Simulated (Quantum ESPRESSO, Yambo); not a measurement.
A series of runs on GeH (chair-type functionalised monolayer).

The cell holds 4 atoms: 2 Ge and 2 H. Its edges and angles: a = 4.071 Å, b = 4.071 Å, c = 17.000 Å, α = 90.0°, β = 90.0°, γ = 120.0°. Vacuum lies along c.

```xyz
4
Lattice="4.0709 0.0000 0.0000 -2.0354 3.5255 0.0000 0.0000 0.0000 17.0000" Properties=species:S:1:pos:R:3
Ge    0.0000    2.3503    8.8674
Ge    2.0354    1.1752    8.1326
H     0.0000    2.3503   10.4186
H     2.0354    1.1752    6.5814
```

The structure was relaxed with PBE. The runs that relaxed it are not among those shown.

Binding of the lowest exciton below the direct gap on several meshes, with spin-orbit coupling. Program: Yambo 5.3.0.

| run | 100 / in-plane k points | binding (eV) |
| --- | --- | --- |
| 18×18×1 | 0.3086 | 0.524 |
| 12×12×1 | 0.6944 | 0.654 |
| 9×9×1 | 1.235 | 0.740 |
| 6×6×1 | 2.778 | 0.809 |

Question: Fit the values against 100 / in-plane k points by a straight line and predict the withheld run, 15×15×1 (100 / in-plane k points = 0.4444). How good is the prediction?

Least squares: the means are x = 1.254 and y = 0.682 eV; Σ(x − x̄)(y − ȳ) = 0.3577 and Σ(x − x̄)² = 3.529, so the slope is 0.1013.

binding: 0.555 +0.1013 x eV, with an r.m.s. residual of 0.048 eV. It predicts 0.600 eV; the run gave 0.580 eV, a miss of −0.020 eV, 7 % of the range of the series. The prediction is good.

With all rows in place the slope between neighbours lies between +0.04461 and +0.4168, so the series is no line and its intercept is not to be trusted; the two rows nearest to it give 0.395 eV.

Limits: not at the basis limit.

Measured cost of this study's runs, whether or not they are used above (PBE, spin-orbit, GeH, 4 atoms, cutoff 116 Ry), on shared hosts:

| program | run | k-mesh | bands | empty bands | hardware | wall time |
| --- | --- | --- | --- | --- | --- | --- |
| Quantum ESPRESSO's pw.x | SCF | 9×9×1 | – | – | 4 MPI ranks of Arm Neoverse V2 | 3.4 min |
| Quantum ESPRESSO's pw.x | states at fixed density | 6×6×1 | 104 | – | 4 MPI ranks of Arm Neoverse V2 | 1.7 min |
| Quantum ESPRESSO's pw.x | states at fixed density | 9×9×1 | 104 | – | 4 MPI ranks of Arm Neoverse V2 | 2.8 min |
| Quantum ESPRESSO's pw.x | states at fixed density | 12×12×1 | 104 | – | 4 MPI ranks of Arm Neoverse V2 | 4.5 min |
| Quantum ESPRESSO's pw.x | states at fixed density | 15×15×1 | 104 | – | 4 MPI ranks of Arm Neoverse V2 | 6.2 min |
| Quantum ESPRESSO's pw.x | states at fixed density | 18×18×1 | 104 | – | 4 MPI ranks of Arm Neoverse V2 | 8.6 min |

Each time is that of one step. Some steps read the files of earlier runs, which need not all be listed here.

[Paths, hosts, dates, memory and timing lines, banners, echoed tables and standing remarks are left out of the program output.]

[Logs are printed without paths, hosts, clocks, repeated set-up lines and the standing remarks that a program may print on its own settings, such as how far it seeks lower states.]

[Runs of the session that timed out or met a known fault of the program may be left out.]

[Hosts, paths, dates, database ids (printed as entryN), source tags and the programs' standing remarks are cut or masked in the printed files.]

[This study's Quantum ESPRESSO runs used version 7.5.]
